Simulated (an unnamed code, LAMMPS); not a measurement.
**A ladder of settings on liquid Mg at 900 K (70 atoms)**

Aim: see how far forces, energy and pressure of liquid Mg at 900 K (70 atoms) move when the settings change, and what each change costs. A setting counts as converged where the r.m.s. difference of forces stays under 1 % of the r.m.s. force.

Method: Kohn-Sham DFT, PBE, PAW (set soft_2), plane waves, in the unnamed code.

Most raw output is cut from this account.

## (1) Set-up

The cell holds 70 atoms: 70 Mg. Cell: a = 12.073 Å, b = 12.073 Å, c = 12.073 Å, α = 90.0°, β = 90.0°, γ = 90.0°. 70 atoms (70 Mg) placed at random at 1.59 g/cm³, melted at 1150 K for 10 ps at fixed volume with the EAM Mg potential (Sun et al., Phys. Rev. B 73, 024116 (2006)). Snapshot at the end of a hold of 10 ps at 900 K and zero pressure.

Limits known from the start: The network of bonds at the start is that of the classical potential that made the cell, and needn't be the one that DFT or experiment would give.

## (2) Making the structure

A classical potential makes the cell, at a small fraction of what the same run would cost in DFT.

This step: classical MD, EAM Mg potential (Sun et al., Phys. Rev. B 73, 024116 (2006)) (LAMMPS 22 Jul 2025 - Update 4).

File in.lmp:

```
# melt-quench of Mg70
units metal
atom_style atomic
boundary p p p
region box block 0 12.1145 0 12.1145 0 12.1145
create_box 1 box
mass 1 24.3050   # Mg
create_atoms 1 random 70 171238 NULL overlap 2.12 maxtry 2000
pair_style eam/fs
pair_coeff * * Mg_mm.eam.fs Mg
neigh_modify delay 0 every 1 check yes
thermo_style custom step time temp pe press density
thermo_modify norm yes
timestep 0.002
thermo 100
min_style cg
minimize 1e-4 1e-4 200 2000
reset_timestep 0
velocity all create 1150 171239 mom yes dist gaussian
fix lim all nve/limit 0.05
fix lan all langevin 1150 1150 0.2 171240 zero yes
thermo 500
run 1000 post no
unfix lim
unfix lan
thermo 833
fix md all nvt temp 1150 1150 0.2
run 5000 post no
unfix md
thermo 833
fix md all npt temp 1150 900 0.2 iso 0 0 2
run 2500 post no
unfix md
compute msd all msd com yes
thermo 1250
fix md all npt temp 900 900 0.2 iso 0 0 2
run 5000 post no
print "== T900: mean square displacement over the hold $(c_msd[4]:%.2f) A^2"
unfix md
uncompute msd
write_dump all custom T900.dump id type xs ys zs modify sort id
```

Started as:

```console
$ lmp -in in.lmp -log none -nocite
```

## (3) Plane-wave single point

This run is the reference for what follows, at a cutoff of 420 eV.

File input.yaml:

```yaml
crystal:
  lattice:
    - [12.07325, 0.0, 0.0]
    - [0.0, 12.07325, 0.0]
    - [0.0, 0.0, 12.07325]
  atoms:
    - { symbol: Mg, position: [0.46624, 0.21044, 0.53343] }
    - { symbol: Mg, position: [0.33835, 0.98284, 0.66501] }
    - { symbol: Mg, position: [0.08349, 0.62789, 0.24904] }
    - { symbol: Mg, position: [0.75891, 0.37558, 0.99666] }
    - { symbol: Mg, position: [0.35405, 0.65105, 0.90345] }
    - { symbol: Mg, position: [0.74627, 0.79671, 0.81987] }
    - { symbol: Mg, position: [0.8006, 0.48035, 0.77601] }
    - { symbol: Mg, position: [0.39408, 0.18794, 0.78296] }
[... 58 atom lines left out ...]
    - { symbol: Mg, position: [0.51082, 0.80886, 0.05413] }
    - { symbol: Mg, position: [0.7673, 0.07968, 0.454] }
    - { symbol: Mg, position: [0.55845, 0.56166, 0.07922] }
    - { symbol: Mg, position: [0.25426, 0.39281, 0.67567] }
kpoints:
  mp_grid: { grid: [2, 2, 2] }
hamiltonian:
  xc: pbe
scf:
  occupations: { method: methfessel_paxton, width: 0.15 }
output:
  forces: true
  stress: true
  populations: true
  dos:
    method: { smearing: { sigma: 0.15 } }
    de: 0.1
    projected: { site_lists: { Mg: [Mg] } }
  eigenvalues: true
  bader: true
  write_density: true
  write_potential: true
  volumetric_format: npy
  elf: true
```

Started as:

```console
$ dft run input.yaml --threads 8 --pin off --max-ram 15872MiB --backend cpu --events-out ev --progress --plain --runs-dir out
```

It took 2.9 min on 8 threads of AMD EPYC 7R13 (Zen 3), shared host; peak memory 12 GiB.

The program notes that it cut back its work space to fit the memory limit.

The run gave:

* free energy: -134650.0163 eV
* free energy per atom: -1923.5717 eV/atom
* SCF cycles: 8
* pressure: 0.5742 GPa
* r.m.s. force component: 0.4523 eV/Å
* longest force: 1.879 eV/Å
* Fermi energy: 4.878 eV
* levels partly filled by over 2 per cent: 39
* spilling of the projection: 0.05211

The r.m.s. force component of 0.45 eV/Å and the pressure of 0.57 GPa set the scale for the differences below.

## (4) Cutoff 250 eV

The basis is cut, and this run measures the price in accuracy. It goes from 420 to 250 eV.

input.yaml, the sections that differ from step 3:

```yaml
output:
  forces: true
  stress: true
  populations: true
  dos:
    method: { smearing: { sigma: 0.08 } }
    de: 0.1
    projected: { site_lists: { Mg: [Mg] } }
  eigenvalues: true
basis:
  ecutwfc: "250 eV"
# crystal, kpoints, hamiltonian, scf: as in step 3
```

Wall time 39 s (8 threads); peak memory 9.2 GiB.

The program notes that the cutoff lies under the one recommended for these potentials.

Forces differ from the reference by 3.8 meV/Å r.m.s., 0.84 % of their size, within a tolerance of 1 %; the energy by +203 meV/atom. The setting is coarser than the default on purpose.

## (5) Dispersion D3(BJ)

Semilocal functionals miss long-range dispersion, so a term for it is added. Such a term doesn't depend on the density, so the levels stay.

This step: Kohn-Sham DFT, PBE+D3(BJ), PAW (set soft_2), plane waves (unnamed code).

input.yaml, the sections that differ from step 4:

```yaml
hamiltonian:
  xc: pbe
  dispersion: d3bj
output:
  forces: true
  stress: true
  populations: intrinsic
  dos:
    method: { smearing: { sigma: 0.15 } }
    de: 0.1
    projected: { site_lists: { Mg: [Mg] } }
  eigenvalues: true
# crystal, kpoints, scf: as in step 4
# basis: removed
```

Run time: 84 s. Hardware: 8 threads; peak memory 12 GiB; 11 min of CPU time.

Forces differ from the reference by 4.5 meV/Å r.m.s., 0.99 % of their size; the pressure by -1.7 GPa.

## (6) Own harder PAW set (620 eV)

Another set of potentials is tried, to see how much of the result hangs on them. Both sets freeze the same number of core electrons. Besides, the cutoff goes from 420 to 620 eV.

This step: Kohn-Sham DFT, PBE, PAW (dft set), plane waves (unnamed code).

input.yaml, the sections that differ from step 5:

```yaml
hamiltonian:
  xc: pbe
  pseudopotentials: { kind: paw, source: dft }
output:
  forces: true
  stress: true
  populations: true
  dos:
    method: { smearing: { sigma: 0.08 } }
    de: 0.1
    projected: { site_lists: { Mg: [Mg] } }
  eigenvalues: true
# crystal, kpoints, scf: as in step 5
```

It took 3.5 min on 8 threads; peak memory 11 GiB.

Keys that differ from the reference: hamiltonian.pseudopotentials.kind = "paw" and hamiltonian.pseudopotentials.source = "dft".

Forces differ from the reference by 0.38 meV/Å r.m.s., 0.084 % of their size.

## (7) Functional PBEsol

PBEsol restores the gradient expansion of exchange for slowly varying densities and usually gives shorter bonds in solids than PBE.

This step: Kohn-Sham DFT, PBEsol, PAW (set soft_2), plane waves (unnamed code).

input.yaml, the sections that differ from step 6:

```yaml
hamiltonian:
  xc: pbesol
output:
  forces: true
  stress: true
  populations: true
  dos:
    method: { smearing: { sigma: 0.1 } }
    de: 0.1
    projected: { site_lists: { Mg: [Mg] } }
  eigenvalues: true
# crystal, kpoints, scf: as in step 6
```

Run time: 83 s. Hardware: 8 threads; peak memory 12 GiB.

Forces differ from the reference by 8.1 meV/Å r.m.s., 1.8 % of their size; the pressure by -0.63 GPa.

## (8) What each setting buys

Each row is set against the plane-wave reference (Kohn-Sham DFT, PBE, PAW (set soft_2), plane waves; r.m.s. force component 0.452 eV/Å). Energies are set beside the reference only for runs with its functional, potentials and electron count. The program adds a Pulay correction for the finite basis to its stress, so pressure follows the cutoff otherwise than in a code without one. Times are for 8 threads of AMD EPYC 7R13 (Zen 3), shared host. The reference's time includes Bader charges, ELF and grids, which some other runs skip.

```
                        run  Δ force, r.m.s. (meV/Å)  share of r.m.s. force (%)  Δ energy (meV/atom)  Δ pressure (GPa)  cycles     time  host memory (GiB)
                  reference                        -                          -                    -                 -       8  2.9 min                 12
              cutoff 250 eV                     3.81                      0.843                  203            0.0067       9     39 s                9.2
          dispersion D3(BJ)                     4.50                      0.995                    -             -1.66       8     84 s                 12
own harder PAW set (620 eV)                    0.379                     0.0838                    -           -0.0147      10  3.5 min                 11
          functional PBEsol                     8.09                       1.79                    -            -0.632       8     83 s                 12
```

## (9) The reference in detail

With the settings judged, the reference run is read for its physics.

Length of the force by element:

```
element  coordination  atoms  mean length of the force (eV/Å)  spread  least  most
     Mg           all     70                            0.695   0.361  0.120  1.88
```

Bader charges by element:

```
element  coordination  atoms  mean Bader charge (e)  spread  least   most
     Mg           all     70                      0   0.295  -1.12  0.557
```

States in the cell by windows of 1 eV, zero at the Fermi level; the larger projections on atomic orbitals stand beside the total:

```
from (eV)  to (eV)  total  Mg s
      -18       -7    0.0   0.0
       -7       -6    4.4   4.4
       -6       -5   12.8  12.7
       -5       -4   16.6  16.2
       -4       -3   21.6  20.1
       -3       -2   23.4  19.4
       -2       -1   31.2  19.8
       -1        0   28.8  10.5
        0        1   36.6  11.1
        1        2   33.5   6.1
```

The stored curve holds about 139 of the 700 electrons; the rest, give or take the few that broadening carries across the Fermi level, lie in deeper levels below its range.

The levels nearest the highest filled one (over half full), pooled over k-points and spins:

```
level less the highest filled one (eV)  occupation
                               -0.0315        1.40
                                -0.021        1.28
                               -0.0118        1.18
                               -0.0025        1.08
                               -0.0024        1.08
                                     0        1.05
                                0.0104       0.934
                                0.0115       0.922
                                0.0177       0.853
                                0.0214       0.811
                                0.0232       0.792
                                0.0263       0.758
```

Electrostatic potential energy in the ac plane at fractional y = 0.435, with atoms of Mg within 0.2 Å of it. With pseudopotentials it is smooth inside the atoms' cores, unlike the true potential.

Ten even steps from '0' (-50 eV) to '9' (8 eV), each cell a mean:
```
9999999999876789999999998778899999
9999999998510279999999999888999999
9999999998400279999999999999999999
9999999999865789999999999988899999
9999999999999999988999999864689999
9999999988999998877899999753589999
9999998766899998755789999877789999
6789998623689999877899999999999876
0489998755789999999999999888999730
0489999988999999999999997535788730
6789999999999999999999987202689876
9999999998888999988789998646899999
9989999985236899862148999888999999
9888999972004899840027999999999999
9888999986346899874368999999999999
9999999998889999998888999999999999
9999999999999999999987778999999999
9999999999999888999973015899999999
9999999999998777899872005899998778
8999987789998777899986557999984115
8999840158999989999999999999973004
8999730048999999999999999999987557
9999876678999999999999998888999999
9999999999999999999999998667899999
```
Columns run along a (12.1 Å; values clipped at the 3rd and 97th percentile), rows up along c (12.1 Å). Atoms in or near the plane, at fractional coordinates: Mg at (0.35, 0.90), Mg at (0.93, 0.15), Mg at (0.31, 0.43), Mg at (0.99, 0.62), Mg at (0.20, 0.11), Mg at (0.56, 0.44), Mg at (0.66, 0.24).

ELF in the ac plane at fractional y = 0.435, with atoms of Mg within 0.2 Å of it. It is the smooth field of the valence electrons, not physical close to the nuclei.

Ten even steps from '0' (0.06) to '9' (0.71), each cell a mean:
```
1112245774011014554445420000255321
1223334550244402554333442123664211
3455555640344402554333457888874322
5776556763012115655433456421134333
7886557887543466422345553013101334
7998788643577762000025553024202455
4699983011037761022015665200026643
1037860144116762000036667766788301
4304641022036654322466664223696034
4303543212476544455677740232055034
1036655677776544455578830454026301
6788766642112466410015860131047765
7434678502441177114430585212466678
2000388304443076034340377667765565
2001377401331287203311576666665555
4323445531124787532246655666666555
4433222346788765567841101467777655
5443322346885211367403442057776444
3666532257972000157304442047630000
0587300005982000268611220256403442
0695034420786213588875334667404443
1684044430576556777788876557720220
4554002103665445666677751002685323
2223322368643345555566520110267643
```
Columns run along a (12.1 Å), rows up along c (12.1 Å). Atoms in or near the plane, at fractional coordinates: Mg at (0.35, 0.90), Mg at (0.93, 0.15), Mg at (0.31, 0.43), Mg at (0.99, 0.62), Mg at (0.20, 0.11), Mg at (0.56, 0.44), Mg at (0.66, 0.24).

Mean Bader charges: Mg -0.00 e.

## (10) Local order

These statistics describe the geometry on which the runs were made.

Density 1.61 g/cm³, 25.14 Å³ an atom.

Pair distribution function in bins of 0.1 Å:

```
r (Å)  total
 2.45   0.00
 2.55   0.18
 2.65   0.25
 2.75   1.21
 2.85   1.19
 2.95   2.29
 3.05   2.64
 3.15   3.57
 3.25   2.44
 3.35   1.78
 3.45   1.59
 3.55   1.23
 3.65   0.98
 3.75   0.81
 3.85   0.58
 3.95   0.84
 4.05   0.66
 4.15   0.90
 4.25   0.41
 4.35   0.57
 4.45   0.43
 4.55   0.52
 4.65   0.61
 4.75   0.71
 4.85   0.75
 4.95   0.91
 5.05   0.85
 5.15   1.32
 5.25   0.77
 5.35   1.00
 5.45   0.98
 5.55   1.45
 5.65   1.02
 5.75   1.47
 5.85   1.29
 5.95   1.18
```

Bonds by pair of elements; cutoffs follow the first minimum of g(r), held within bounds set by covalent radii, and pairs that aren't listed don't count as bonded:

```
pair A-B  cutoff (Å)  bonds  mean length (Å)  spread (Å)  shortest (Å)  B about A  A about B
   Mg-Mg        3.88    374             3.26       0.293          2.51       10.7       10.7
```

The cutoff for Mg-Mg falls short of the minimum of g(r), so counts run low and odd coordinations can be artefacts.

How many atoms have how many bonded neighbours:

```
element  mean  7   9  10  11  12  13  14
     Mg  10.7  2  11  13  27  14   2   1
```

Bond length by coordination (bonds to H left out):

```
element  coordination  atoms  mean bond length (Å)
     Mg             7      2                  3.15
     Mg             9     11                  3.21
     Mg            10     13                  3.24
     Mg            11     27                  3.25
     Mg            12     14                  3.29
     Mg            13      2                  3.29
     Mg            14      1                  3.49
```

Bonds at Mg atoms with 9 neighbours average 3.21 Å, against 3.29 Å at those with 12.

Local excerpt of 16 atoms (numbers count through the whole input) about Mg62, picked at random; x, y, z are measured from there.

```
atom      x      y      z  distance (Å)  bonds     Fx     Fy  Fz (eV/Å)
Mg62   0.00   0.00   0.00          0.00     11  -0.34  -0.09      -0.35
Mg54   2.54   0.80   0.97          2.84     10   0.70  -0.02      -0.67
Mg68  -1.05  -2.48   1.35          3.01     10  -1.19  -0.40       0.24
Mg12   1.66  -2.30   1.24          3.10     11   1.39  -0.70      -1.06
Mg38  -2.96  -0.93  -0.46          3.14     11  -0.52  -0.02       0.21
Mg13  -1.00   1.46   2.60          3.14     10  -0.48  -0.19      -0.73
Mg28   0.93   2.00  -2.30          3.18     11   0.47  -0.32       0.13
Mg59  -2.33   1.91  -1.29          3.28     11   0.76  -0.53      -0.09
Mg32   2.77  -1.16  -1.50          3.36     11  -0.08   0.35      -0.04
Mg36   0.76  -1.04   3.21          3.46     12  -0.21   0.51       1.32
Mg39   0.50  -3.28  -1.18          3.52     12  -0.19   0.27      -0.64
Mg55  -0.20   3.52   0.13          3.53      9   0.07  -0.65       1.17
Mg30  -1.78  -1.92  -2.92          3.92      9   0.19  -0.01      -0.42
Mg49   1.04  -0.73  -3.81          4.02      9  -0.10  -0.41       0.29
Mg40   1.66   1.82   3.31          4.13      9   0.55   0.22       0.59
Mg43  -3.60   1.84   1.12          4.20      9  -0.24  -0.28       0.60
```

The column of bonds counts only the pairs Mg-Mg within 3.88 Å; other neighbours, such as metal atoms beside each other in a compound, aren't counted, and periodic images can show an atom twice.

## (11) Summary of results

```
free energy per atom        : -1923.5717 eV/atom
pressure                    : 0.5742 GPa
r.m.s. force component      : 0.4523 eV/Å
wall time of the 5 DFT runs : 9.9 min
```

**Reading.** No finished run tests a higher cutoff or a denser k-mesh on its own, so convergence there is open, and in a cell without a clear gap sampling can be the largest error. Of the numerical variants, cutoff 250 eV (0.84 %) stays within 1 % of the reference. Among the changes of functional, dispersion, potentials or spin set against this reference, functional PBEsol moves the forces most, by 8.1 meV/Å r.m.s. (1.8 %).

39 levels are partly filled, by over 2 % (on the run's k-points), as in a metal.

What to keep in mind: The force components of 0.45 eV/Å r.m.s. reflect the temperature of the frame as well as the gap between the generating potential and DFT. The pressure of a single frame lacks the kinetic term.

[Logs are printed without paths, hosts, clocks, repeated set-up lines and the standing remarks that a program may print on its own settings, such as how far it seeks lower states.]

[Hosts, paths, dates, database ids (printed as entryN), source tags and the programs' standing remarks are cut or masked in the printed files.]
